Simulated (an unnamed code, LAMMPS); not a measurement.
# Glassy 71GeO2-14Al2O3-14SrO (mol %) (66 atoms): from LDA to hybrid functionals, part 2 of 3

What does exact exchange change in glassy 71GeO2-14Al2O3-14SrO (mol %) (66 atoms)?

unnamed code; Kohn-Sham DFT, PBE, PAW (set soft_2), plane waves.

The cell: 15 Ge, 6 Al, 3 Sr and 42 O. The quench rate of 20 K/ps is orders of magnitude faster than experiment. The starting topology of bonds comes from the classical model. Sampling is at Γ alone, for a cell whose shortest periodic width is 10 Å.

So far. Step 3 (Plane-wave single point): The r.m.s. force component of 1.2 eV/Å and the pressure of 6.9 GPa set the scale for the differences below.

## (4) Functional HSE06

HSE06 mixes in a quarter of exact exchange at short range, which counters self-interaction, at a higher cost.

This step: Kohn-Sham DFT, HSE06, PAW (set soft_2), plane waves (unnamed code).

File input.yaml:

```yaml
crystal:
  lattice:
    - [9.86601, 0.0, 0.0]
    - [0.0, 9.86601, 0.0]
    - [0.0, 0.0, 9.86601]
  atoms:
    [... the 66 atom lines of step 3 ...]
kpoints:
  mp_grid: { grid: [1, 1, 1] }
hamiltonian:
  xc: hse06
scf:
  occupations: { method: fixed }
output:
  forces: true
  stress: true
  populations: true
  dos:
    method: { smearing: { sigma: 0.08 } }
    de: 0.1
    projected: { site_lists: { Al: [Al], Ge: [Ge], O: [O], Sr: [Sr] } }
  eigenvalues: true
```

Run with:

```
$ dft run input.yaml --threads 4 --pin off --max-ram 8192MiB --backend cpu --events-out ev --progress --plain --runs-dir out
```

Output:

```text
Warning: output.stress: scf.convergence.dr2_threshold = 1e-7 eV (the SCF's general default) is looser than the 1.6e-9 eV advised for a printed stress (1e-10 eV for each atom of the cell: 66, of which 16 are counted). What an SCF threshold leaves in a stress goes as its square root, and in the free energy as the threshold itself, and one threshold admits the most on a small cell: [...]
Warning: output.stress: scf.exx.energy_threshold = 1e-6 eV is looser than the 1.6e-7 eV advised for a stress under a hybrid functional (1e-8 eV for each atom of the cell: 66, of which 16 are counted). Every SCF of the exchange loop can meet its threshold on dr2 while the loop round them stops early: [...]
exact exchange: scf.exx.singularity resolves to wigner_seitz, which cuts the screened interaction at the faces of the exchange supercell's Wigner-Seitz cell, so that each pair interacts once, at the shortest of its separations (the periodic images that this leaves out come, [...]
[...]
davidson cushion auto → on  (no smearing: the cushion is to keep the highest requested band from converging to the state above it; pin scf.eigensolver.cushion to override)
Crystal: 66 atoms, lattice volume = 960.339 Å³
Basis set: ecut = 420 eV, 18805 PW (Γ), exchange–correlation on 144×144×144 points (8 copies of the dense FFT grid, shifted against one another)
Bands: 321, of which v1, the nominal top of the filled ones, is band 255 counted from 1 (254 counted from 0)
Symmetry: 1 space group operations
[...]
k-points: 1
[...]
SCF iter   1: F=—  HF=-102133.451451 eV  |F-HF|=—  |Δ(HF+E_count)|=         —  Δρ=2.78e-3  dr2=9.57e-2  ethr=1.77e-3  ⟨swp⟩=10.0  Hψ=1769  notcnv=0
[...]
SCF iter   4: F=—  HF=-102133.467860 eV  |F-HF|=—  |Δ(HF+E_count)|=   2.59e-3  Δρ=4.59e-4  dr2=1.39e-3  ethr=9.78e-7  ⟨swp⟩=4.0  Hψ=799  notcnv=0
SCF iter   5: F=-102133.468380 eV  HF=-102133.468283 eV  |F-HF|=9.65e-5  |Δ(HF+E_count)|=   4.24e-4  Δρ=1.43e-4  dr2=9.55e-5  ethr=2.73e-7  ⟨swp⟩=4.0  Hψ=816  notcnv=0
SCF 1 stopped early in 5 iterations: F = -102133.468380 eV  dr2 = 9.55e-5
[...]
Exchange kernel: α = 0.2500, screened, ω = 0.2079 Å⁻¹, Wigner–Seitz truncation, v(0) = 899.1485 eV·Å³, q-mesh 1×1×1, nearest image of the exchange supercell L = 9.87 Å, pair-density grid 48×48×48, without the augmentation charges, whose exchange is taken in its separable form (sized by the pseudopotential files, [...]
Frozen-core exchange: fock
SCF iter   1: F=—  HF=-102152.168476 eV  |F-HF|=—  |Δ(HF+E_count)|=         —  Δρ=9.89e-3  dr2=5.66e-1  ethr=1.87e-7  ⟨swp⟩=11.0  Hψ=1996  notcnv=0
[...]
SCF iter   6: F=—  HF=-102152.102930 eV  |F-HF|=—  |Δ(HF+E_count)|=   7.73e-4  Δρ=2.20e-4  dr2=5.26e-4  ethr=1.87e-7  ⟨swp⟩=4.0  Hψ=962  notcnv=0
SCF iter   7: F=-102152.102796 eV  HF=-102152.102809 eV  |F-HF|=1.23e-5  |Δ(HF+E_count)|=   1.22e-4  Δρ=3.87e-5  dr2=3.05e-5  ethr=8.79e-8  ⟨swp⟩=4.0  Hψ=748  notcnv=0
SCF 2 stopped early in 7 iterations: F = -102152.102796 eV  dr2 = 3.05e-5
  Residual-converged pass: ⟨swp⟩=4.0  Hψ=1039  notcnv=0  max |occ|·‖R‖ = 5.2e-6 eV (tolerance 6.7e-6 eV)  dr2=3.03e-5  dr2_onsite=6.25e-7  max |Δocc| = 0.0e0
hybrid outer 1: dexx = +2.238e-1 eV, tail = 7.96e-4 eV
[...]
Frozen-core exchange: fock
SCF iter   1: F=—  HF=-102152.103528 eV  |F-HF|=—  |Δ(HF+E_count)|=         —  Δρ=8.42e-5  dr2=6.53e-5  ethr=7.80e-7  ⟨swp⟩=6.0  Hψ=782  notcnv=0
[...]
SCF iter   5: F=—  HF=-102152.103531 eV  |F-HF|=—  |Δ(HF+E_count)|=   1.11e-7  Δρ=2.75e-6  dr2=5.55e-8  ethr=1.14e-11  ⟨swp⟩=14.0  Hψ=1095  notcnv=0
SCF iter   6: F=-102152.103531 eV  HF=-102152.103531 eV  |F-HF|=8.29e-9  |Δ(HF+E_count)|=   1.14e-8  Δρ=9.98e-7  dr2=8.98e-9  ethr=1.07e-11  ⟨swp⟩=4.0  Hψ=851  notcnv=0
SCF 3 converged in 6 iterations: F = -102152.103531 eV  dr2 = 8.98e-9
[...]
hybrid outer 2: dexx = +7.335e-6 eV, tail = 1.15e-7 eV, Δε = 3.43e-3 eV (about 6.20e-5 eV left of the loop's levels), ΔF = 1.13e-2 eV/Å (tail 9.00e-4)
[...]
Frozen-core exchange: fock
SCF iter   1: F=—  HF=-102152.103531 eV  |F-HF|=—  |Δ(HF+E_count)|=         —  Δρ=1.48e-6  dr2=1.84e-8  ethr=1.13e-10  ⟨swp⟩=11.0  Hψ=894  notcnv=0
[...]
SCF iter   2: F=-102152.103531 eV  HF=-102152.103531 eV  |F-HF|=2.90e-9  |Δ(HF+E_count)|=   4.48e-9  Δρ=6.52e-7  dr2=4.06e-9  ethr=3.36e-12  ⟨swp⟩=4.0  Hψ=861  notcnv=0
SCF 4 converged in 2 iterations: F = -102152.103531 eV  dr2 = 4.06e-9
[...]
hybrid SCF converged: 3 outer / 15 inner (+5 warm-up), last move |dexx| = 4.67e-9 eV, tail = 8.56e-9 eV
Stability not checked: this state was not tested for a lower state beside it, because the functional holds exact exchange (a hybrid, or Hartree-Fock), whose exchange loop this test does not read (fock_operator; see scf.lower_state_search)
Free energy (F): -102152.103531 eV
Frozen-core exchange: fock
[...]
Internal energy: -102152.103531 eV  (E = F + TS)
E sigma→0 (E₀):  -102152.103531 eV
Fermi energy:    4.258081 eV
[...]
Σ components = -102152.103531   (vs F -102152.103531, Δ=0.00e0)
--- Forces (eV/Å), atoms counted from 1 ---
  atom   1  Ge     1.42782291    -1.37334565    -0.14702367
  atom   2  Ge    -2.53136187    -0.45990094     1.52685853
  atom   3  Ge     1.40114916    -0.49333961     3.17551916
  atom   4  Ge     1.24942236    -0.83146332    -2.42540966
[...]
atom  66  O      0.49420265    -2.08248345    -2.28757998
  max |Σ_I F_I| component: 1.18e-4 eV/Å
--- Stress (GPa, compression-positive) ---
        1.684941      -1.371614       1.733362
       -1.371619       1.087545       0.214184
        1.733363       0.214192       1.609134
  P = ⅓ Tr σ = 1.4605 GPa (14.605 kbar)
--- Band table (eV) ---
[...]
--- Löwdin populations: 66 sites ---
  site symbol       q [e]
     0     Ge     12.2870
     1     Ge     12.3733
     2     Ge     12.2885
[...]
65      O      6.8309
  spilling = 0.006381 (of n_electrons = 510.000000)
```

Run time: 64 s. Hardware: 4 threads of AMD EPYC 9R45, shared host; peak memory 2.7 GiB.

The program notes that the exchange threshold is loose for the stress and the SCF threshold is loose for the stress.

Forces differ from the reference by 199 meV/Å r.m.s., 16 % of their size; the pressure by -5.4 GPa and the gap by +1.7 eV. It took 64 s and 20 cycles; the reference's time can't be set against it, since the two runs asked for unlike analyses.

Read from the output:

* free energy: -102152.1035 eV
* free energy per atom: -1547.7591 eV/atom
* SCF cycles: 20
* pressure: 1.461 GPa
* r.m.s. force component: 1.167 eV/Å
* longest force: 3.742 eV/Å
* Fermi energy: 4.258 eV
* gap (highest filled to lowest empty level): 3.061 eV
* spilling of the projection: 0.006381

Length of the force by element:

| element | coordination | atoms | mean length of the force (eV/Å) | spread | least | most |
| --- | --- | --- | --- | --- | --- | --- |
| Al | all | 6 | 2.15 | 0.592 | 1.40 | 2.95 |
| Ge | all | 15 | 2.27 | 0.769 | 1.04 | 3.74 |
| O | all | 42 | 1.69 | 0.854 | 0.249 | 3.63 |
| Sr | all | 3 | 0.830 | 0.444 | 0.261 | 1.34 |

Löwdin charges by element (they lack the spilled electrons, 0.049 e an atom on average):

| element | coordination | atoms | mean charge (e) | spread | least | most |
| --- | --- | --- | --- | --- | --- | --- |
| Al | all | 6 | 1.38 | 0.0414 | 1.33 | 1.44 |
| Ge | all | 15 | 1.69 | 0.0371 | 1.63 | 1.75 |
| O | all | 42 | -0.855 | 0.0471 | -0.988 | -0.793 |
| Sr | all | 3 | 1.85 | 0.0115 | 1.83 | 1.86 |

Density of states as counts of states in windows of 1 eV (from the Fermi level), total and the larger projections:

| from (eV) | to (eV) | total | O p | Ge p | Sr p |
| --- | --- | --- | --- | --- | --- |
| -18 | -17 | 11.5 | 0.1 | 0.1 | 10.3 |
| -17 | -16 | 8.5 | 0.1 | 0.2 | 6.4 |
| -16 | -12 | 0.0 | 0.0 | 0.0 | 0.0 |
| -12 | -11 | 5.1 | 3.1 | 0.2 | 0.0 |
| -11 | -10 | 4.9 | 3.0 | 0.2 | 0.0 |
| -10 | -9 | 9.6 | 6.1 | 0.6 | 0.0 |
| -9 | -8 | 8.5 | 5.8 | 0.8 | 0.0 |
| -8 | -7 | 14.2 | 10.5 | 1.9 | 0.0 |
| -7 | -6 | 26.9 | 20.6 | 4.3 | 0.0 |
| -6 | -5 | 20.6 | 16.7 | 1.9 | 0.0 |
| -5 | -4 | 35.2 | 30.7 | 2.0 | 0.0 |
| -4 | -3 | 45.3 | 42.0 | 1.0 | 0.0 |
| -3 | -2 | 50.5 | 48.2 | 0.6 | 0.0 |
| -2 | -1 | 26.1 | 25.1 | 0.2 | 0.0 |
| -1 | 0 | 4.5 | 4.3 | 0.1 | 0.0 |
| 0 | 1 | 0.6 | 0.6 | 0.0 | 0.0 |
| 1 | 2 | 0.0 | 0.0 | 0.0 | 0.0 |
| 2 | 3 | 0.6 | 0.0 | 0.0 | 0.0 |
| 3 | 4 | 1.4 | 0.1 | 0.0 | 0.0 |
| 4 | 5 | 3.2 | 0.5 | 0.5 | 0.0 |

The curve was stored every 0.10 eV, coarse against its broadening of 0.08 eV, so these counts are rough.

With fixed occupations the program's Fermi level is the highest filled level; weight inside the gap is the broadening of levels at its edges.

Between -26 and -18 eV lie 84 more states.

The stored curve holds about 356 of the 510 electrons; the rest, give or take the few that broadening carries across the Fermi level, lie in deeper levels below its range.

The levels nearest the highest filled one (over half full), pooled over k-points and spins:

| level less the highest filled one (eV) | occupation |
| --- | --- |
| -1.44 | 2 |
| -1.38 | 2 |
| -1.35 | 2 |
| -0.961 | 2 |
| -0.232 | 2 |
| 0 | 2 |
| 3.06 | 0 |
| 4.69 | 0 |
| 5.01 | 0 |
| 5.26 | 0 |
| 5.48 | 0 |
| 5.61 | 0 |

## (5) Functional r2SCAN (500 eV)

The meta-GGA r2SCAN uses the kinetic energy density as well as the density and its gradient. Besides, the cutoff goes from 420 to 500 eV.

This step: Kohn-Sham DFT, r2SCAN, PAW (set soft_2), plane waves (unnamed code).

Edit input.yaml of step 4 so:

```diff
@@ -10,3 +10,3 @@
 hamiltonian:
-  xc: hse06
+  xc: r2scan
 scf:
```

Output:

```text
[...]
Crystal: 66 atoms, lattice volume = 960.339 Å³
Basis set: ecut = 500 eV, 24303 PW (Γ), exchange–correlation on 288×288×288 points (64 copies of the dense FFT grid, shifted against one another)
Bands: 321, of which v1, the nominal top of the filled ones, is band 255 counted from 1 (254 counted from 0)
Symmetry: 1 space group operations
[...]
k-points: 1
[...]
SCF iter   1: F=—  HF=-102358.254351 eV  |F-HF|=—  |Δ(HF+E_count)|=         —  Δρ=8.90e-3  dr2=6.02e-1  dr2_τ=3.79e0  ethr=1.77e-3  ⟨swp⟩=5.0  Hψ=1172  notcnv=0  defer=64
[...]
SCF iter   9: F=—  HF=-102359.524808 eV  |F-HF|=—  |Δ(HF+E_count)|=   5.23e-7  Δρ=3.99e-6  dr2=1.38e-7  dr2_τ=1.65e-8  ethr=1.96e-11  ⟨swp⟩=18.0  Hψ=2178  notcnv=0
SCF iter  10: F=-102359.524808 eV  HF=-102359.524808 eV  |F-HF|=1.21e-8  |Δ(HF+E_count)|=   3.98e-8  Δρ=1.03e-6  dr2=1.11e-8  dr2_τ=9.84e-10  ethr=1.96e-11  ⟨swp⟩=4.0  Hψ=865  notcnv=0
SCF 1 converged in 10 iterations: F = -102359.524808 eV  dr2 = 1.11e-8
[...]
SCF converged after 10 iterations
Free energy (F): -102359.524808 eV
[...]
Internal energy: -102359.524808 eV  (E = F + TS)
E sigma→0 (E₀):  -102359.524808 eV
Fermi energy:    5.043848 eV
[...]
Σ components = -102359.524808   (vs F -102359.524808, Δ=0.00e0)
--- Forces (eV/Å), atoms counted from 1 ---
  atom   1  Ge     1.42485638    -1.35648635    -0.14311866
  atom   2  Ge    -2.43783830    -0.46771285     1.47061644
  atom   3  Ge     1.34079940    -0.50362579     3.14569714
  atom   4  Ge     1.22730588    -0.82103644    -2.39335431
[...]
atom  66  O      0.48651146    -2.16316517    -2.46803453
  max |Σ_I F_I| component: 1.77e-4 eV/Å
--- Stress (GPa, compression-positive) ---
        1.714675      -1.412173       1.643517
       -1.412157       1.254193       0.267874
        1.643482       0.267857       1.709442
  P = ⅓ Tr σ = 1.5594 GPa (15.594 kbar)
--- Band table (eV) ---
[...]
--- Löwdin populations: 66 sites ---
  site symbol       q [e]
     0     Ge     12.3042
     1     Ge     12.3899
     2     Ge     12.3040
[...]
65      O      6.8252
  spilling = 0.006360 (of n_electrons = 510.000000)
```

The job ended after 10 s (4 threads; peak memory 2.5 GiB).

Forces differ from the reference by 163 meV/Å r.m.s., 13 % of their size; the pressure by -5.3 GPa and the gap by +0.54 eV. It took 10 s and 10 cycles; the reference's time can't be set against it, since the two runs asked for unlike analyses.

## (6) Functional LDA

LDA has no gradient correction and tends to overbind.

This step: Kohn-Sham DFT, LDA, PAW (set soft_2), plane waves (unnamed code).

Edit input.yaml of step 5 so:

```diff
@@ -10,3 +10,3 @@
 hamiltonian:
-  xc: r2scan
+  xc: lda
 scf:
```

Output:

```text
[...]
Crystal: 66 atoms, lattice volume = 960.339 Å³
Basis set: ecut = 420 eV, 18805 PW (Γ)
Bands: 321, of which v1, the nominal top of the filled ones, is band 255 counted from 1 (254 counted from 0)
Symmetry: 1 space group operations
[...]
k-points: 1
[...]
SCF iter   1: F=—  HF=-99988.658044 eV  |F-HF|=—  |Δ(HF+E_count)|=         —  Δρ=1.44e-2  dr2=1.82e0  ethr=1.77e-3  ⟨swp⟩=5.0  Hψ=1172  notcnv=0  defer=64
[...]
SCF iter  10: F=—  HF=-99988.130458 eV  |F-HF|=—  |Δ(HF+E_count)|=   1.34e-7  Δρ=3.96e-6  dr2=1.37e-7  ethr=1.96e-11  ⟨swp⟩=15.0  Hψ=1912  notcnv=0
SCF iter  11: F=-99988.130458 eV  HF=-99988.130458 eV  |F-HF|=3.10e-9  |Δ(HF+E_count)|=   9.97e-9  Δρ=9.96e-7  dr2=1.13e-8  ethr=1.96e-11  ⟨swp⟩=4.0  Hψ=864  notcnv=0
SCF 1 converged in 11 iterations: F = -99988.130458 eV  dr2 = 1.13e-8
[...]
SCF converged after 11 iterations
Free energy (F): -99988.130458 eV
[...]
Internal energy: -99988.130458 eV  (E = F + TS)
E sigma→0 (E₀):  -99988.130458 eV
Fermi energy:    4.988030 eV
[...]
Σ components = -99988.130458   (vs F -99988.130458, Δ=0.00e0)
--- Forces (eV/Å), atoms counted from 1 ---
  atom   1  Ge     1.38105565    -1.26123762    -0.14345962
  atom   2  Ge    -2.30899732    -0.46618258     1.42357681
  atom   3  Ge     1.35101912    -0.47553457     3.03629405
  atom   4  Ge     1.19940867    -0.79575079    -2.28571424
[...]
atom  66  O      0.48833175    -2.13771831    -2.31443309
  max |Σ_I F_I| component: 3.05e-5 eV/Å
--- Stress (GPa, compression-positive) ---
       -0.892644      -1.311511       1.596638
       -1.311511      -1.565024       0.119843
        1.596638       0.119843      -1.009583
  P = ⅓ Tr σ = -1.1558 GPa (-11.558 kbar)
--- Band table (eV) ---
[...]
--- Löwdin populations: 66 sites ---
  site symbol       q [e]
     0     Ge     12.4331
     1     Ge     12.5087
     2     Ge     12.4286
[...]
65      O      6.7636
  spilling = 0.006502 (of n_electrons = 510.000000)
```

Wall time 3.7 s (4 threads); peak memory 1.2 GiB; 13 s of CPU time.

Forces differ from the reference by 198 meV/Å r.m.s., 16 % of their size; the pressure by -8.0 GPa and the gap by -0.11 eV.

## (7) Functional PBE0

PBE0 mixes in a quarter of exact exchange at all ranges.

This step: Kohn-Sham DFT, PBE0, PAW (set soft_2), plane waves (unnamed code).

Edit input.yaml of step 6 so:

```diff
@@ -10,3 +10,3 @@
 hamiltonian:
-  xc: lda
+  xc: pbe0
 scf:
```

Output:

```text
[...]
Crystal: 66 atoms, lattice volume = 960.339 Å³
Basis set: ecut = 420 eV, 18805 PW (Γ), exchange–correlation on 144×144×144 points (8 copies of the dense FFT grid, shifted against one another)
Bands: 321, of which v1, the nominal top of the filled ones, is band 255 counted from 1 (254 counted from 0)
Symmetry: 1 space group operations
[...]
k-points: 1
[...]
SCF iter   1: F=—  HF=-102133.434392 eV  |F-HF|=—  |Δ(HF+E_count)|=         —  Δρ=2.78e-3  dr2=9.58e-2  ethr=1.77e-3  ⟨swp⟩=10.0  Hψ=1769  notcnv=0
[...]
SCF iter   4: F=—  HF=-102133.450667 eV  |F-HF|=—  |Δ(HF+E_count)|=   2.58e-3  Δρ=4.59e-4  dr2=1.39e-3  ethr=9.79e-7  ⟨swp⟩=4.0  Hψ=799  notcnv=0
SCF iter   5: F=-102133.451190 eV  HF=-102133.451094 eV  |F-HF|=9.64e-5  |Δ(HF+E_count)|=   4.27e-4  Δρ=1.43e-4  dr2=9.60e-5  ethr=2.73e-7  ⟨swp⟩=4.0  Hψ=816  notcnv=0
SCF 1 stopped early in 5 iterations: F = -102133.451190 eV  dr2 = 9.60e-5
[...]
Frozen-core exchange: fock
SCF iter   1: F=—  HF=-102156.210359 eV  |F-HF|=—  |Δ(HF+E_count)|=         —  Δρ=9.38e-3  dr2=5.17e-1  ethr=1.88e-7  ⟨swp⟩=11.0  Hψ=2001  notcnv=0
[...]
SCF iter   6: F=—  HF=-102156.227534 eV  |F-HF|=—  |Δ(HF+E_count)|=   7.61e-4  Δρ=1.83e-4  dr2=4.17e-4  ethr=1.88e-7  ⟨swp⟩=4.0  Hψ=966  notcnv=0
SCF iter   7: F=-102156.227441 eV  HF=-102156.227448 eV  |F-HF|=6.58e-6  |Δ(HF+E_count)|=   8.65e-5  Δρ=3.25e-5  dr2=4.06e-5  ethr=5.94e-8  ⟨swp⟩=4.0  Hψ=768  notcnv=0
SCF 2 stopped early in 7 iterations: F = -102156.227441 eV  dr2 = 4.06e-5
[...]
hybrid outer 1: dexx = +2.872e-1 eV, tail = 8.55e-4 eV
Frozen-core exchange: fock
SCF iter   1: F=—  HF=-102156.228370 eV  |F-HF|=—  |Δ(HF+E_count)|=         —  Δρ=8.82e-5  dr2=8.07e-5  ethr=8.38e-7  ⟨swp⟩=6.0  Hψ=782  notcnv=0
[...]
SCF iter   5: F=—  HF=-102156.228373 eV  |F-HF|=—  |Δ(HF+E_count)|=   2.07e-7  Δρ=2.65e-6  dr2=4.97e-8  ethr=1.08e-11  ⟨swp⟩=13.0  Hψ=1124  notcnv=0
SCF iter   6: F=-102156.228373 eV  HF=-102156.228373 eV  |F-HF|=8.85e-9  |Δ(HF+E_count)|=   1.06e-8  Δρ=1.04e-6  dr2=1.05e-8  ethr=9.11e-12  ⟨swp⟩=4.0  Hψ=857  notcnv=0
SCF 3 converged in 6 iterations: F = -102156.228373 eV  dr2 = 1.05e-8
[...]
Frozen-core exchange: fock
SCF iter   1: F=—  HF=-102156.228373 eV  |F-HF|=—  |Δ(HF+E_count)|=         —  Δρ=1.58e-6  dr2=2.19e-8  ethr=1.20e-10  ⟨swp⟩=11.0  Hψ=879  notcnv=0
[...]
SCF iter   2: F=-102156.228373 eV  HF=-102156.228373 eV  |F-HF|=3.65e-9  |Δ(HF+E_count)|=   4.53e-9  Δρ=7.28e-7  dr2=5.62e-9  ethr=3.58e-12  ⟨swp⟩=4.0  Hψ=886  notcnv=0
SCF 4 converged in 2 iterations: F = -102156.228373 eV  dr2 = 5.62e-9
[...]
Free energy (F): -102156.228373 eV
Frozen-core exchange: fock
[...]
Internal energy: -102156.228373 eV  (E = F + TS)
E sigma→0 (E₀):  -102156.228373 eV
Fermi energy:    3.850236 eV
[...]
Σ components = -102156.228373   (vs F -102156.228373, Δ=1.46e-11)
--- Forces (eV/Å), atoms counted from 1 ---
  atom   1  Ge     1.42446769    -1.37109685    -0.14593652
  atom   2  Ge    -2.53041810    -0.46281714     1.52795128
  atom   3  Ge     1.40233015    -0.49366745     3.17930612
  atom   4  Ge     1.25012252    -0.83200668    -2.42248189
[...]
atom  66  O      0.49458660    -2.08295182    -2.28670765
  max |Σ_I F_I| component: 1.34e-4 eV/Å
--- Stress (GPa, compression-positive) ---
        1.611235      -1.376076       1.731944
       -1.376086       1.016724       0.213098
        1.731945       0.213111       1.542534
  P = ⅓ Tr σ = 1.3902 GPa (13.902 kbar)
--- Band table (eV) ---
[...]
--- Löwdin populations: 66 sites ---
  site symbol       q [e]
     0     Ge     12.2874
     1     Ge     12.3736
     2     Ge     12.2888
[...]
65      O      6.8308
  spilling = 0.006373 (of n_electrons = 510.000000)
```

Run time: 63 s. Hardware: 4 threads; peak memory 2.7 GiB; 3.9 min of CPU time.

Forces differ from the reference by 199 meV/Å r.m.s., 16 % of their size; the pressure by -5.5 GPa and the gap by +2.4 eV. It took 63 s and 20 cycles; the reference's time can't be set against it, since the two runs asked for unlike analyses.

(Continued in part 3 of 3.)

[Logs are printed without paths, hosts, clocks, repeated set-up lines and the standing remarks that a program may print on its own settings, such as how far it seeks lower states.]

[Hosts, paths, dates, database ids (printed as entryN), source tags and the programs' standing remarks are cut or masked in the printed files.]
